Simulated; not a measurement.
# How the conductance of Ag/AlN/Ag changes with thickness, part 3 of 6

Wanted: T(E), the conductance and its decay constant for Ag/AlN/Ag. Both electrodes are Ag fcc(001); the barrier is AlN rock salt(001) (non-polar). In the first transport cell, after relaxation, the nearest pair of electrode and barrier is Ag–N at 2.61 Å, along the normal, at the lower face and Ag–N at 2.61 Å, along the normal, at the upper one. All share a net of side 2.878 Å, which strains the lower electrode by -1.9 % and the barrier by +0.0 %, against typed lattice constants near PBE's. The first steps treat the bulk electrodes alone.

PBE DFT, plane waves, PAW files (the session's first sound run).

So far. Step 3 (Relaxing the interfaces): The largest force component on a free atom ends at 0.032 eV/Å. The work functions of the outer faces are 4.20 and 4.20 eV.

**4. Transmission over a wide range of energy**

This step: PBE DFT, plane waves, PAW files; ballistic transmission by layer matching between semi-infinite leads.

System of this step: Ag/AlN/Ag. The cell holds 24 atoms: 16 Ag, 4 N and 4 Al. Cell: a = 2.878 Å, b = 2.878 Å, c = 54.980 Å, α = 90.0°, β = 90.0°, γ = 90.0°. Regions: left electrode, 8 atoms (8 Ag); barrier, 8 atoms (4 N and 4 Al); right electrode, 8 atoms (8 Ag). Vacuum lies along c.

The relaxed core is set between ideal electrode layers (this cell holds 4 atomic planes between the electrodes; where that differs from the relaxed slab, whole periods were copied in or cut out without a new relaxation), which the solver continues as semi-infinite leads. A wide energy window on a coarse mesh (12×12) shows where the Fermi level lies against the barrier's bands; the projected density of states shows how far the metals' states reach in.

Input file input.yaml:

```yaml
crystal:
  lattice:
    - [2.878, 0.0, 0.0]
    - [0.0, 2.878, 0.0]
    - [0.0, 0.0, 54.980002092]
  atoms:
    - { symbol: Ag, position: [0.5, 0.5, 0.1273190203] }
    - { symbol: Ag, position: [0.0, 0.0, 0.1659049608] }
    - { symbol: Ag, position: [0.5, 0.5, 0.2044909014] }
    - { symbol: Ag, position: [0.0, 0.0, 0.2430768419] }
    - { symbol: Ag, position: [0.5, 0.5, 0.2816627825] }
    - { symbol: Ag, position: [0.0, 0.0, 0.3202487231] }
    - { symbol: Ag, position: [0.5, 0.5, 0.3588346636] }
    - { symbol: Ag, position: [0.0, 0.0, 0.3966532477] }
    - { symbol: "N", position: [0.0, 0.0, 0.4441733532] }
    - { symbol: Al, position: [0.5, 0.5, 0.4443403123] }
    - { symbol: "N", position: [0.5, 0.5, 0.4814875209] }
    - { symbol: Al, position: [0.0, 0.0, 0.4814981093] }
    - { symbol: "N", position: [0.0, 0.0, 0.5185124399] }
    - { symbol: Al, position: [0.5, 0.5, 0.5185018284] }
    - { symbol: "N", position: [0.5, 0.5, 0.5558266118] }
    - { symbol: Al, position: [0.0, 0.0, 0.5556596398] }
    - { symbol: Ag, position: [0.5, 0.5, 0.6033467519] }
    - { symbol: Ag, position: [0.0, 0.0, 0.6411653364] }
    - { symbol: Ag, position: [0.5, 0.5, 0.6797512769] }
    - { symbol: Ag, position: [0.0, 0.0, 0.7183372175] }
    - { symbol: Ag, position: [0.5, 0.5, 0.7569231581] }
    - { symbol: Ag, position: [0.0, 0.0, 0.7955090986] }
    - { symbol: Ag, position: [0.5, 0.5, 0.8340950392] }
    - { symbol: Ag, position: [0.0, 0.0, 0.8726809797] }
kpoints:
  mp_grid: { grid: [10, 10, 1] }
scf:
  occupations: { method: fermi_dirac, width: 0.1 }
  max_iter: 150
hamiltonian:
  xc: pbe
output:
  transmission:
    kmesh: [12, 12]
    e_range: [-2, 3]
    de: 0.1
    leads: [[3, 4], [20, 21]]
  dos: { projected: true, e_range: [-6, 5], de: 0.05 }
  write_potential: true
  write_density: true
  volumetric_format: npy
  elf: true
```

Launch:

```sh
> dft run input.yaml --threads 4 --pin off --max-ram 10240MiB --backend cpu --events-out ev --progress --plain --runs-dir out
```

Numbers of over 12 decimals in the logs are rounded to 6 here.

The log of the run:

```text
Warning: the atoms were moved onto the symmetric positions of the space group found under crystal.symmetry.tolerance 1.0e-5 (fractional; no operation is sought that the atoms, as they stand in a round, miss by more than twice it, and no atom is moved by as much as it), and the run uses the moved positions. Before a round's move an operation carried an atom to 2.58e-6 Å from where it should land, the largest such dist [...]
[...]
Crystal: 24 atoms, lattice volume = 455.393 Å³
Basis set: ecut = 420 eV, 8875 PW (Γ)
Bands: 202, of which v1, the nominal top of the filled ones, is band 168 counted from 1 (167 counted from 0)
Symmetry: 16 space group operations
[...]
k-points: 21 of 100
[...]
SCF iter   1: F=—  HF=-125141.805150 eV  |F-HF|=—  |Δ(HF+E_count)|=         —  Δρ=2.40e-3  dr2=3.07e-1  ethr=1.77e-3  ⟨swp⟩=6.6  Hψ=16664  notcnv=0  defer=184
[...]
SCF iter   8: F=-125141.790046 eV  HF=-125141.790046 eV  |F-HF|=2.34e-8  |Δ(HF+E_count)|=   4.58e-8  Δρ=2.21e-6  dr2=4.29e-8  ethr=2.98e-11  ⟨swp⟩=12.6  Hψ=17343  notcnv=0
SCF 1 converged in 8 iterations: F = -125141.790046 eV  dr2 = 4.29e-8
[...]
transmission: 114 of 1120 steps passed
transmission: 226 of 1120 steps passed
[...]
transmission: 1120 of 1120 steps passed
WARN: The output density's exchange-correlation potential varies sharply where the density is thin. Do not read a vacuum level from v_tot or v_xc, or from such a field of the output density. On a cell that repeats whose density bears no net charge and no dipole along the vacuum's axis use v_es (v_loc + v_h of the components); under efield.dipole_correction with no amplitude use v_es + v_field, which holds any externa [...]
SCF converged after 8 iterations
Free energy (F): -125141.790046 eV
[...]
Internal energy: -125141.588521 eV  (E = F + TS)
E sigma→0 (E₀):  -125141.689283 eV
Entropy (-TS):   -0.201526 eV (-8.397 meV/atom)
Fermi energy:    11.218140 eV
[...]
--- Band table (eV; the first three rows and the last of 21) ---
  k-point 0: bands = [... 164 lower, 8.3902, 8.4215, 8.8295, 8.8295, 9.3381, 9.4435, 9.4441, 9.4441, ... 30 higher]
  k-point 1: bands = [... 164 lower, 8.5808, 8.6219, 8.8565, 8.8631, 9.0270, 9.4350, 9.8047, 9.8569, ... 30 higher]
  k-point 2: bands = [... 164 lower, 8.5148, 8.8873, 8.9236, 9.3931, 9.4048, 9.4112, 10.5593, 10.5798, ... 30 higher]
  k-point 20: bands = [... 164 lower, 13.2905, 13.2905, 13.9087, 13.9087, 13.9381, 13.9381, 14.8062, 14.8062, ... 30 higher]
--- Transmission ---
  basis      : 69 plane waves across, 40 finite elements along
  points     : 28, standing for a mesh of 12 x 12
  energies   : 51 from -2.000000 to 3.000000 eV about the Fermi level, 0.100000 eV apart; the leads are filled to 0.000000 eV, and channels, transmission and decay are at 0.000000 eV
  crystal 0  : Ag1, at the sites [3, 4], period 2.1215 Å, over 14.85 Å; its Hamiltonian steps by up to 16.5 meV
    offset         : up to 0.0000 Å between an atom of the period and one for which it stands
    channels       : 9.236111e-1 a spin
    conductance    : none, the energies end too early or step too widely for 300 K: set another output.transmission.e_range or a lower de, or, where they end at an eighth of basis.ecutwfc, a higher one
    slowest decay  : 0.1594 /Å at (0.4167, 0.4167)
[...]
channels       : 9.236111e-1 a spin
[...]
slowest decay  : 0.1567 /Å at (0.4167, 0.4167)
  junction   : crystal 0 to crystal 1, 13.73 to 39.86 Å
    transmission   : 1.734708e-3 a spin
[...]
```

Wall time 80 s (4 threads of Arm Neoverse V2, shared host); peak memory 3.1 GiB.

This step gave:

* free energy: -125141.7900 eV
* Fermi energy: 11.22 eV
* level to which the leads are filled: 0 eV from the Fermi level
* transmission at the Fermi level (a spin, zone mean): 0.001735
* channels of the lower lead: 0.9236
* channels of the upper lead: 0.9236
* potential step in the lower lead: 16.5 meV
* potential step in the upper lead: 20.9 meV

One spin. Transmission, zone mean against energy, zero at the Fermi level:

energy (eV), transmission, zone mean and a bar:
```
    -2.00     0.0738 ##############################
    -1.90     0.0304 ############
    -1.70     0.0106 ####
    -1.60     0.0079 ###
    -1.50     0.0063 ##
    -1.30     0.0045 #
    -1.20     0.0039 #
    -1.10     0.0034 #
    -0.90     0.0027 
    -0.80     0.0025 
    -0.60     0.0021 
    -0.50     0.0020 
    -0.40     0.0019 
    -0.20     0.0018 
    -0.10     0.0018 
     0.00     0.0017 
     0.20     0.0017 
     0.30     0.0018 
     0.40     0.0019 
     0.60     0.0021 
     0.70     0.0023 
     0.80     0.0026 
     1.00     0.0035 #
     1.10     0.0040 #
     1.20     0.0041 #
     1.40     0.0075 ##
     1.50     0.0118 ####
     1.60     0.0156 ######
     1.80     0.0271 ###########
     1.90     0.0246 ##########
     2.10     0.0125 ####
     2.20     0.0090 ###
     2.30     0.0091 ###
     2.50     0.0082 ###
     2.60     0.0069 ##
     2.70     0.0057 ##
     2.90     0.0079 ###
     3.00     0.0089 ###
```

One spin. The open channels, zone mean by energy, zero at the Fermi level:

| energy (eV) | lower lead | upper lead |
| --- | --- | --- |
| -2.00 | 0.562 | 0.562 |
| -1.80 | 0.646 | 0.646 |
| -1.50 | 0.701 | 0.701 |
| -1.30 | 0.757 | 0.757 |
| -1.00 | 0.757 | 0.757 |
| -0.80 | 0.757 | 0.757 |
| -0.60 | 0.812 | 0.812 |
| -0.30 | 0.868 | 0.868 |
| -0.10 | 0.868 | 0.868 |
| 0.00 | 0.924 | 0.924 |
| 0.10 | 0.868 | 0.868 |
| 0.40 | 0.951 | 0.951 |
| 0.60 | 0.951 | 0.951 |
| 0.90 | 0.951 | 0.951 |
| 1.10 | 0.951 | 0.951 |
| 1.30 | 0.944 | 0.944 |
| 1.60 | 0.889 | 0.889 |
| 1.80 | 0.889 | 0.889 |
| 2.00 | 0.931 | 0.931 |
| 2.30 | 0.764 | 0.819 |
| 2.50 | 0.819 | 0.819 |
| 2.80 | 0.819 | 0.819 |
| 3.00 | 0.708 | 0.708 |

Transmission over k1 and k2. At 0.0000 eV from the Fermi level.

Ten even steps from '_' (0.00 × 1e-2) to '@' (3.12 × 1e-2):
```
____________..__________
________________________
__________..::..________
________________________
______..__..--..__..____
__..__::__--@@--__::__..
______..__..--..__..____
________________________
__________..::..________
________________________
____________..__________
________________________
```
Columns: k1 (b1) from -0.5 to 0.417; rows upwards: k2 (b2) from -0.5 to 0.417.

Open channels of the lower lead over k1 and k2. At 0.0000 eV from the Fermi level.

Ten even steps from '0' (0.00) to '9' (2.00):
```
005555555550
055555555555
055555555555
955555555555
955555555555
055555555555
955555555555
955555555555
055555555555
055555555555
005555555550
000099099000
```
Columns: k1 (b1) from -0.5 to 0.417; rows upwards: k2 (b2) from -0.5 to 0.417.

Projected DOS an atom over height of the atomic layer and energy from the Fermi level. Layers: Ag Ag Ag Ag Ag Ag Ag Ag AlN AlN AlN AlN Ag Ag Ag Ag Ag Ag Ag Ag; projections on atoms miss part of the total, and the computed bands can run out at the top of the range; a column is the mean of 2 neighbouring layers, the last of those left over.

Values in states/eV, 22 rows by 10 columns, each cell a mean:
```
0.09 0.17 0.14 0.11 0.19 0.19 0.11 0.14 0.17 0.09
0.11 0.17 0.14 0.15 0.15 0.15 0.15 0.14 0.17 0.11
0.15 0.10 0.17 0.27 0.17 0.17 0.27 0.17 0.10 0.15
0.25 0.12 0.13 0.19 0.09 0.09 0.19 0.13 0.12 0.25
0.10 0.09 0.07 0.07 0.08 0.08 0.07 0.07 0.09 0.10
0.11 0.12 0.10 0.10 0.10 0.10 0.10 0.10 0.12 0.11
0.15 0.13 0.13 0.12 0.12 0.12 0.12 0.13 0.13 0.15
0.18 0.14 0.13 0.13 0.08 0.08 0.13 0.13 0.14 0.18
0.21 0.16 0.15 0.16 0.06 0.06 0.16 0.15 0.16 0.21
0.23 0.18 0.18 0.18 0.05 0.05 0.18 0.18 0.18 0.23
0.25 0.23 0.23 0.21 0.05 0.05 0.21 0.23 0.23 0.25
0.23 0.22 0.23 0.20 0.04 0.04 0.20 0.23 0.22 0.23
0.23 0.21 0.22 0.20 0.05 0.05 0.20 0.22 0.21 0.23
0.22 0.21 0.21 0.20 0.16 0.16 0.20 0.21 0.21 0.22
0.23 0.22 0.23 0.35 0.49 0.49 0.35 0.23 0.22 0.23
1.27 1.53 1.48 1.30 0.57 0.57 1.30 1.48 1.53 1.27
4.12 3.17 3.24 3.11 0.52 0.52 3.11 3.24 3.17 4.12
3.58 3.22 3.11 3.22 0.51 0.51 3.22 3.11 3.22 3.58
3.33 3.33 3.32 3.50 0.54 0.54 3.50 3.32 3.33 3.33
2.90 3.03 3.08 2.92 0.39 0.39 2.92 3.08 3.03 2.90
2.88 2.35 2.39 2.83 0.35 0.35 2.83 2.39 2.35 2.88
2.13 3.27 3.20 2.91 0.40 0.40 2.91 3.20 3.27 2.13
```
Columns: height of the atomic layer (Å) from 8.06 to 46.9 (not evenly spaced); rows upwards: energy from the Fermi level (eV) from -6 to 5.

Valence density in the ca plane at fractional y = 0.000, with atoms of Ag and N and Al within 0.2 Å of it. It is the smooth field of the valence electrons, not physical close to the nuclei.

Ten steps, logarithmic in the rise over the least value, from '0' (0 e/Å³) to '9' (19 e/Å³), each cell a mean:
```
46642100012456531000000000001479963100002589
34432100011344321000000000001256642000001367
12211011100122210111000001100123321001101123
11110011100011100011000001110011110011100111
11110011100111100011000001110112210011100112
23321111111233211111000000001245531000001245
45542100012355421000000000001378852100002578
56653100012466531000000000001589973100002699
```
Columns run along c (16.0 Å, from fractional 0.43 to 0.73 of the cell), rows up along a (2.9 Å). Atoms in or near the plane, at fractional coordinates: N at (0.44, 0.00), Al at (0.48, 0.00), N at (0.52, 0.00), Al at (0.56, 0.00), Ag at (0.64, 0.00), Ag at (0.72, 0.00).

Electrostatic potential energy in the ca plane at fractional y = 0.000, with atoms of Ag and N and Al within 0.2 Å of it. With pseudopotentials it is smooth inside the atoms' cores, unlike the true potential.

Ten even steps from '0' (-33 eV) to '9' (14 eV), each cell a mean:
```
40048667657600386576579999999520037999998410
85588755568865798655689999999743368999999643
99999887789999998877899999999987789999999977
99999998899999999989999999999999999999999999
99999988899999999888999999999998899999999988
98899866678988898766789999999865579999999854
62268656568721587566579999999631148999998521
30038668757500176687568999998510027999998400
```
Columns run along c (16.0 Å, from fractional 0.43 to 0.73 of the cell; values clipped at the 3rd and 97th percentile), rows up along a (2.9 Å). Atoms in or near the plane, at fractional coordinates: N at (0.44, 0.00), Al at (0.48, 0.00), N at (0.52, 0.00), Al at (0.56, 0.00), Ag at (0.64, 0.00), Ag at (0.72, 0.00).

ELF in the ca plane at fractional y = 0.000, with atoms of Ag and N and Al within 0.2 Å of it. It is the smooth field of the valence electrons, not physical close to the nuclei.

Ten even steps from '0' (0.01) to '9' (0.83), each cell a mean:
```
96599500028965896000022222222468852111112578
99986200014899963000111222222246532111112356
56642111111466521112211111122223222211122223
22210011110122100111111111122211112211122211
34421112111244310112111111122222222211122222
79874111113688752111111121222234422211111244
98898400027988984000022222222367752111112467
83389600039942897000022222222479963111112589
```
Columns run along c (16.0 Å, from fractional 0.43 to 0.73 of the cell), rows up along a (2.9 Å). Atoms in or near the plane, at fractional coordinates: N at (0.44, 0.00), Al at (0.48, 0.00), N at (0.52, 0.00), Al at (0.56, 0.00), Ag at (0.64, 0.00), Ag at (0.72, 0.00).

At the Fermi level the transmission is 0.0017, as a zone mean for one spin on this coarse mesh. At the Fermi level the layers of this cell's barrier hold from 0.015 to 0.082 states an eV and atom. In the worse lead the potential repeats within 21 meV, which the program lets pass.

(Continued in part 4 of 6.)

[Logs are printed without paths, hosts, clocks, repeated set-up lines and the standing remarks that a program may print on its own settings, such as how far it seeks lower states.]

[Hosts, paths, dates, database ids (printed as entryN), source tags and the programs' standing remarks are cut or masked in the printed files.]
